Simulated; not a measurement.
**Lattice dynamics of CrTe2 monolayer (2H)**

Aim: the vibrations of CrTe2 monolayer (2H), their spectra, and whether the structure is stable.

Program: an electronic-structure code. Level of theory: DFT PBEsol, scalar-relativistic, plane waves, PAW; PAW set soft_1. Results are calculated unless marked as measured.

## 1. The structure

The cell holds 3 atoms: 1 Cr and 2 Te. Its edges and angles: a = 3.430 Å, b = 3.430 Å, c = 20.000 Å, α = 90.0°, β = 90.0°, γ = 120.0°. It derives from CrTe2. Vacuum lies along c.

## 2. Coarse relaxation

The start is far from rest, so a relaxation with loose tolerances brings it close first.

The program solves this slab on a cell height of its own, 31.0 Å, in place of the one typed.

Contents of input.yaml:

```yaml
crystal:
  lattice:
    - [3.43, 0.0, 0.0]
    - [-1.715, 2.97047, 0.0]
    - [0.0, 0.0, 20.0]
  atoms:
    - { symbol: Cr, position: [0.333333, 0.666667, 0.5] }
    - { symbol: Te, position: [0.666667, 0.333333, 0.59] }
    - { symbol: Te, position: [0.666667, 0.333333, 0.41] }
  periodic: [true, true, false]
kpoints:
  mp_grid: { grid: [6, 6, 1] }
hamiltonian:
  xc: pbesol
  pseudopotentials: { kind: paw, paw: { folder: soft_1 }, xc_functional: pbe }
scf:
  occupations: { method: gaussian, width: 0.1 }
output:
  forces: true
  stress: true
  eigenvalues: true
relax:
  adjacent_minimum: "off"
  f_tol: 0.05
  max_steps: 80
  cell: { stress_2d_tol: 0.02 }
```

Command:

```bash
dft run input.yaml --threads 8 --pin off --max-ram 16384MiB --backend cpu --events-out ev --progress --plain --runs-dir out
```

Numbers of over 12 decimals in the logs are rounded to 6 here.

The log of the run:

```text
[...]
F+E_penalty+E_count = -17152.62588625 eV   max|allowed force component| = 8.871e-4 eV/Å   (the final SCF, on the basis selected at the relaxed cell)
  cell:  # Å, volume = 312.8596 Å³
    - [3.413725, 0, 0.0]
    - [-1.706863, 2.956373, 0.0]
    - [0.0, 0.0, 31.0]
  atoms:
    - { symbol: Cr, position: [0.333333, 0.666667, 0.322581] }
    - { symbol: Te, position: [0.666667, 0.333333, 0.377383] }
    - { symbol: Te, position: [0.666667, 0.333333, 0.267778] }
[key lines of the parts left out:]
SCF converged after 8 iterations
Free energy (F): -17152.625886 eV
Fermi energy:    -4.565798 eV
P = ½ c Tr σ = 0.0043 N/m
```

Elapsed: 8.1 s, on 8 threads of Arm Neoverse V1, shared host; peak memory 0.73 GiB; 57 s of CPU time.

Step by step:

| step | energy less that of the first step (eV) | largest force component (eV/Å) | volume (Å³) |
| --- | --- | --- | --- |
| 1 | 0.0000 | 1.1753 | 315.85 |
| 2 | -0.0141 | 1.3761 | 314.66 |
| 3 | -0.1307 | 0.1969 | 313.29 |
| 4 | -0.1338 | 0.0279 | 312.93 |
| 5 | -0.1338 | 0.0008 | 312.86 |
| 6* | -0.1337 | 0.0009 | 312.86 |

Relaxation steps marked * repeat the geometry before them on a plane-wave basis chosen anew for their cell, so energy and pressure can jump there.

The run keeps the 12 symmetry operations that it works with, so distortions that break them were not tested.

| cell as run | before | after | change |
| --- | --- | --- | --- |
| a (Å) | 3.430 | 3.414 | -0.5 % |
| b (Å) | 3.430 | 3.414 | -0.5 % |

The atoms that moved most (Å, along periodic axes as changes of fractional coordinates times the final cell, across vacuum about the mean position):

| atom | dx | dy | dz | length |
| --- | --- | --- | --- | --- |
| Te2 | 0.000 | 0.000 | -0.101 | 0.101 |
| Te3 | 0.000 | 0.000 | 0.101 | 0.101 |

The relaxed structure:

```cif
data_structure
_symmetry_space_group_name_H-M 'P 1'
_symmetry_Int_Tables_number 1
_cell_length_a 3.4137
_cell_length_b 3.4137
_cell_length_c 31.0000
_cell_angle_alpha 90.000
_cell_angle_beta 90.000
_cell_angle_gamma 120.000
_cell_volume 312.86
loop_
_atom_site_label
_atom_site_type_symbol
_atom_site_fract_x
_atom_site_fract_y
_atom_site_fract_z
_atom_site_occupancy
Cr1 Cr 0.33333 0.66667 0.32258 1
Te2 Te 0.66667 0.33333 0.37738 1
Te3 Te 0.66667 0.33333 0.26778 1
```

A gap read on the k-mesh alone can miss the band edges.

Numbers from this step:

| Quantity | Value |
| --- | --- |
| gap on the k-mesh | 0.5850 eV |
| direct gap on mesh | 0.5850 eV |
| area per atom | 3.364 Å² |

The relaxation ends with a largest force component of 8.9e-4 eV/Å.

## 3. Bringing the structure to rest

Harmonic phonons are second derivatives at a point where the forces vanish, and they are wanted at zero stress, so atoms and cell are relaxed first.

Contents of input.yaml:

```yaml
crystal:
  lattice:
    - [3.4137254274, 0.0, 0.0]
    - [-1.7068627137, 2.9563729416, 0.0]
    - [0.0, 0.0, 31.0]
  atoms:
    - { symbol: Cr, position: [0.3333333333, 0.6666666667, 0.3225806452] }
    - { symbol: Te, position: [0.6666666667, 0.3333333333, 0.3773829965] }
    - { symbol: Te, position: [0.6666666667, 0.3333333333, 0.2677782938] }
  periodic: [true, true, false]
kpoints:
  mp_grid: { grid: [12, 12, 1] }
hamiltonian:
  xc: pbesol
  pseudopotentials: { kind: paw, paw: { folder: soft_1 }, xc_functional: pbe }
scf:
  occupations: { method: gaussian, width: 0.02 }
output:
  forces: true
  stress: true
  eigenvalues: true
  write_density: true
  write_potential: true
  elf: true
  volumetric_format: npy
relax:
  adjacent_minimum: "off"
  f_tol: 0.005
  max_steps: 80
  cell: { stress_2d_tol: 0.02 }
```

The log of the run:

```text
[...]
Crystal: 3 atoms, lattice volume = 312.860 Å³
Basis set: ecut = 420 eV, 6115 PW (Γ), exchange–correlation on 48×48×432 points (8 copies of the dense FFT grid, shifted against one another)
Bands: 28, of which v1, the nominal top of the filled ones, is band 23 counted from 1 (22 counted from 0)
Symmetry: 12 space group operations
[...]
k-points: 19 of 144 (time reversal used)
[...]
SCF iter   1: F=—  HF=-17154.531678 eV  |F-HF|=—  |Δ(HF+E_count)|=         —  Δρ=6.28e-2  dr2=1.37e1  ethr=3.10e-3  ⟨swp⟩=19.4  Hψ=4379  notcnv=0
[...]
SCF iter  13: F=-17152.628771 eV  HF=-17152.628771 eV  |F-HF|=7.64e-11  |Δ(HF+E_count)|=  5.38e-10  Δρ=1.34e-7  dr2=2.42e-10  ethr=1.28e-12  ⟨swp⟩=9.1  Hψ=3362  notcnv=0
SCF 1 converged in 13 iterations: F = -17152.628771 eV  dr2 = 2.42e-10
[...]
relax step   1: F+E_penalty+E_count = -17152.62877087 eV  Δ(F+E_penalty+E_count) = +0.000e0 eV  max|allowed force component| = 4.762e-3 eV/Å  Δτ_max = 0.0000 Å  P = +0.015 N/m  Ω = 312.860 Å³  fix = [c, alpha, beta]  reactions: c +0.000 N/m  (13 SCF iters, dr2 threshold 1.00e-7 eV, accepted)
[...]
SCF iter  10: F=-17152.628771 eV  HF=-17152.628771 eV  |F-HF|=1.09e-11  |Δ(HF+E_count)|=  5.82e-11  Δρ=1.03e-8  dr2=3.78e-13  ethr=1.00e-12  ⟨swp⟩=11.3  Hψ=4312  notcnv=0
SCF 2 converged in 10 iterations: F = -17152.628771 eV  dr2 = 3.78e-13
relax step   2: F+E_penalty+E_count = -17152.62877087 eV  Δ(F+E_penalty+E_count) = -1.746e-10 eV  max|allowed force component| = 4.764e-3 eV/Å  Δτ_max = 0.0000 Å  P = +0.015 N/m  Ω = 312.860 Å³  fix = [c, alpha, beta]  reactions: c +0.000 N/m  stress off target by 1.53e-2 N/m on what of the cell is left free  SCF on the basis re-selected at this cell (its energy is not comparable with the rows above)  (10 SCF iters)
basis re-selected at this cell: Δ(F+E_penalty+E_count) = -1.746e-10 eV, ΔP = -0.000 N/m vs the last step (what re-selecting the basis moved, of the pressure what is left beyond the Pulay correction that the steps carried, after the strain that the cell walked since its last selection, with what the two solves' SCF thresholds leave and, on support functions, any second-order correction that the steps lacked; it is no  [...]
WARN: The input density's exchange-correlation potential varies sharply where the density is thin. Do not read a vacuum level from v_tot or v_xc, or from such a field of the output density. On a cell that repeats whose density bears no net charge and no dipole along the vacuum's axis use v_es (v_loc + v_h of the components); under efield.dipole_correction with no amplitude use v_es + v_field, which holds any external [...]
SCF converged after 10 iterations
Free energy (F): -17152.628771 eV
[...]
Internal energy: -17152.628771 eV  (E = F + TS)
E sigma→0 (E₀):  -17152.628771 eV
Fermi energy:    -4.563071 eV
[...]
--- Forces (eV/Å), atoms counted from 1 ---
  atom   1  Cr     0.00000000    -0.00000000     0.00000000
  atom   2  Te     0.00000000     0.00000000    -0.00476374
  atom   3  Te     0.00000000     0.00000000     0.00476374
  max |Σ_I F_I| component: 1.43e-16 eV/Å
--- 2D stress c σ (N/m, compression-positive) ---
        0.015272       0.000000       0.000000
        0.000000       0.015272       0.000000
        0.000000       0.000000       0.000000
  P = ½ c Tr σ = 0.0153 N/m
--- Band table (eV; the first three rows and the last of 19) ---
  k-point 0: bands = [... 19 lower, -6.0907, -5.4903, -5.4903, -5.2137, -1.4729 (-1.4729°), -1.4729 (-1.4729°), -1.4531, -1.4531, ... 1 higher]
  k-point 1: bands = [... 19 lower, -6.0432, -5.5846, -5.5143, -5.2171, -2.1098, -2.0486, -1.7175 (-1.7175°), -1.5009, ... 1 higher]
  k-point 2: bands = [... 19 lower, -5.9086, -5.8307, -5.7229, -5.2669, -3.1376, -2.9251, -2.3154, -1.5701, ... 1 higher]
  k-point 18: bands = [... 19 lower, -8.3486, -7.7614, -6.1800, -4.8574, -4.2687, -3.5983, -3.2783, -1.6341, ... 1 higher]
  ° read free of the cell's end (the report's vacuum.weakly_bound_levels)
--- Relaxed structure (1 steps of the walk, 1 accepted, 1 SCFs on fresh bases) ---
[...]
cell:  # Å, volume = 312.8596 Å³
    - [3.413725, 0.0, 0.0]
    - [-1.706863, 2.956373, 0.0]
    - [0.0, 0.0, 31.0]
  atoms:
    - { symbol: Cr, position: [0.333333, 0.666667, 0.322581] }
    - { symbol: Te, position: [0.666667, 0.333333, 0.377383] }
    - { symbol: Te, position: [0.666667, 0.333333, 0.267778] }
```

Elapsed: 8.6 s, on 8 threads; peak memory 0.87 GiB; 63 s of CPU time.

Little changed from the start: no atom moved by 0.005 Å and no cell edge by 0.1 %.

This step gave:

```
gap on the k-mesh  : 0.5887 eV
direct gap on mesh : 0.5887 eV
```

Electrostatic potential energy in the ac plane at fractional y = 0.333, with atoms of Te within 0.2 Å of it. With pseudopotentials it is smooth inside the atoms' cores, unlike the true potential.

Ten even steps from '0' (-30 eV) to '9' (0 eV), each cell a mean:
```
99999999999999
99999999999999
99999999999999
99999999999999
99999999999999
99999999999999
99999999999999
99999999999999
99999999999999
99999999999999
99999999999999
99999999999999
99999999999999
99999999999999
78988521455314
78887643444335
77777776555677
78887400576202
99999987666678
99999999999999
99999999999999
99999999999999
99999999999999
99999999999999
```
Columns run along a (3.4 Å; values clipped at the 3rd and 97th percentile), rows up along c (31.0 Å). Atoms in or near the plane, at fractional coordinates: Te at (0.67, 0.38), Te at (0.67, 0.27).

Valence density in the ac plane at fractional y = 0.333, with atoms of Te within 0.2 Å of it. It is the smooth field of the valence electrons, not physical close to the nuclei.

Ten steps, logarithmic in the rise over the least value, from '0' (0 e/Å³) to '9' (11 e/Å³), each cell a mean:
```
00000000000000
00000000000000
00000000000000
00000000000000
00000000000000
00000000000000
00000000000000
00000000000000
00000000000000
00000000000000
00000000000000
00000000000000
00000000000000
00000001111110
21112347899753
22222335677643
22222223333332
32122347999864
10001122333321
00000000000000
00000000000000
00000000000000
00000000000000
00000000000000
```
Columns run along a (3.4 Å), rows up along c (31.0 Å). Atoms in or near the plane, at fractional coordinates: Te at (0.67, 0.38), Te at (0.67, 0.27).

ELF in the ac plane at fractional y = 0.333, with atoms of Te within 0.2 Å of it. It is the smooth field of the valence electrons, not physical close to the nuclei.

Ten even steps from '0' (0.00) to '9' (0.76), each cell a mean:
```
00000000000000
00000000000000
00000000000000
00000000000000
00000000000000
00000000000000
00000000000000
00000000000000
00000000000000
00000000000000
00000000000000
00000000000000
00000001111100
31002479999986
74236775333467
53234665433456
32112455444454
75346653111246
52014799999998
00000123444421
00000000000000
00000000000000
00000000000000
00000000000000
```
Columns run along a (3.4 Å), rows up along c (31.0 Å). Atoms in or near the plane, at fractional coordinates: Te at (0.67, 0.38), Te at (0.67, 0.27).

## 4. Relaxing to small forces for the phonons

Phonons need a cell at rest on their own settings, so the relaxation is repeated with tight tolerances on forces and stress, using the mesh and the filling of the phonon run that follows.

Edit input.yaml of step 3 so:

```diff
@@ -16,3 +16,3 @@
 scf:
-  occupations: { method: gaussian, width: 0.02 }
+  occupations: { method: fixed }
 output:
@@ -27,4 +27,4 @@
   adjacent_minimum: "off"
-  f_tol: 0.005
-  max_steps: 80
-  cell: { stress_2d_tol: 0.02 }
+  f_tol: 0.001
+  max_steps: 60
+  cell: { stress_2d_tol: 0.002 }
```

The log of the run:

```text
[...]
Crystal: 3 atoms, lattice volume = 312.860 Å³
Basis set: ecut = 420 eV, 6115 PW (Γ), exchange–correlation on 48×48×432 points (8 copies of the dense FFT grid, shifted against one another)
Bands: 28, of which v1, the nominal top of the filled ones, is band 23 counted from 1 (22 counted from 0)
Symmetry: 12 space group operations
[...]
° read free of the cell's end (the report's vacuum.weakly_bound_levels)
--- Relaxed structure (4 steps of the walk, 3 accepted, 1 SCFs on fresh bases) ---
[...]
cell:  # Å, volume = 312.9858 Å³
    - [3.414414, 0.0, 0.0]
    - [-1.707207, 2.956969, 0.0]
    - [0.0, 0.0, 31.0]
  atoms:
    - { symbol: Cr, position: [0.333333, 0.666667, 0.322581] }
    - { symbol: Te, position: [0.666667, 0.333333, 0.377364] }
    - { symbol: Te, position: [0.666667, 0.333333, 0.267797] }
[key lines of the parts left out:]
SCF converged after 9 iterations
Free energy (F): -17152.628774 eV
Fermi energy:    -4.859248 eV
P = ½ c Tr σ = 0.0012 N/m
```

Elapsed: 16 s, on 8 threads; peak memory 0.87 GiB.

Little changed from the start: no atom moved by 0.005 Å and no cell edge by 0.1 %.

Numbers from this step:

| Quantity | Value |
| --- | --- |
| gap on the k-mesh | 0.5877 eV |
| direct gap on mesh | 0.5877 eV |
| area per atom | 3.365 Å² |

Electrostatic potential energy in the ac plane at fractional y = 0.333, with atoms of Te within 0.2 Å of it. With pseudopotentials it is smooth inside the atoms' cores, unlike the true potential.

Ten even steps from '_' (-30 eV) to '@' (0 eV), each cell a mean:
```
@@@@@@@@@@@@@@@@@@@@@@@@@@@@
@@@@@@@@@@@@@@@@@@@@@@@@@@@@
@@@@@@@@@@@@@@@@@@@@@@@@@@@@
@@@@@@@@@@@@@@@@@@@@@@@@@@@@
@@@@@@@@@@@@@@@@@@@@@@@@@@@@
@@@@@@@@@@@@@@@@@@@@@@@@@@@@
@@@@@@@@@@@@@@@@@@@@@@@@@@@@
@@@@@@@@@@@@@@@@@@@@@@@@@@@@
@@@@@@@@@@@@@@@@@@@@@@@@@@@@
@@@@@@@@@@@@@@@@@@@@@@@@@@@@
@@@@@@@@@@@@@@@@@@@@@@@@@@@@
@@@@@@@@@@@@@@@@@@@@@@@@@@@@
@@@@@@@@@@@@@@@@@@@@@@@@@@@@
@@@@@@@@@@@@@@@@@@@@@@@@@@@@
##%%@@%%%%++::..==++++--..==
##%%%%%%##**==--======----++
##############**++++++**####
##%%%%%%##==____++##**::__::
@@@@@@@@@@@@%%##********##%%
@@@@@@@@@@@@@@@@@@@@@@@@@@@@
@@@@@@@@@@@@@@@@@@@@@@@@@@@@
@@@@@@@@@@@@@@@@@@@@@@@@@@@@
@@@@@@@@@@@@@@@@@@@@@@@@@@@@
@@@@@@@@@@@@@@@@@@@@@@@@@@@@
```
Columns run along a (3.4 Å; values clipped at the 3rd and 97th percentile), rows up along c (31.0 Å). Atoms in or near the plane, at fractional coordinates: Te at (0.67, 0.38), Te at (0.67, 0.27).

ELF in the ac plane at fractional y = 0.333, with atoms of Te within 0.2 Å of it. It is the smooth field of the valence electrons, not physical close to the nuclei.

Ten even steps from '0' (0.00) to '9' (0.76), each cell a mean:
```
00000000000000
00000000000000
00000000000000
00000000000000
00000000000000
00000000000000
00000000000000
00000000000000
00000000000000
00000000000000
00000000000000
00000000000000
00000001111100
31002479999986
74236775333467
53234665433456
32112455444454
75346653111246
52014799999998
00000123444421
00000000000000
00000000000000
00000000000000
00000000000000
```
Columns run along a (3.4 Å), rows up along c (31.0 Å). Atoms in or near the plane, at fractional coordinates: Te at (0.67, 0.38), Te at (0.67, 0.27).

Valence density in the ac plane at fractional y = 0.333, with atoms of Te within 0.2 Å of it. It is the smooth field of the valence electrons, not physical close to the nuclei.

Ten steps, logarithmic in the rise over the least value, from '0' (0 e/Å³) to '9' (11 e/Å³), each cell a mean:
```
00000000000000
00000000000000
00000000000000
00000000000000
00000000000000
00000000000000
00000000000000
00000000000000
00000000000000
00000000000000
00000000000000
00000000000000
00000000000000
00000001111110
21112347899753
22222335677643
22222223333332
32122347999864
10001122333321
00000000000000
00000000000000
00000000000000
00000000000000
00000000000000
```
Columns run along a (3.4 Å), rows up along c (31.0 Å). Atoms in or near the plane, at fractional coordinates: Te at (0.67, 0.38), Te at (0.67, 0.27).

The largest force component left is 0.10 meV/Å, within the tolerances set.

(Part 1 of 3 ends here.)

[Logs are printed without paths, hosts, clocks, repeated set-up lines and the standing remarks that a program may print on its own settings, such as how far it seeks lower states.]

[Hosts, paths, dates, database ids (printed as entryN), source tags and the programs' standing remarks are cut or masked in the printed files.]
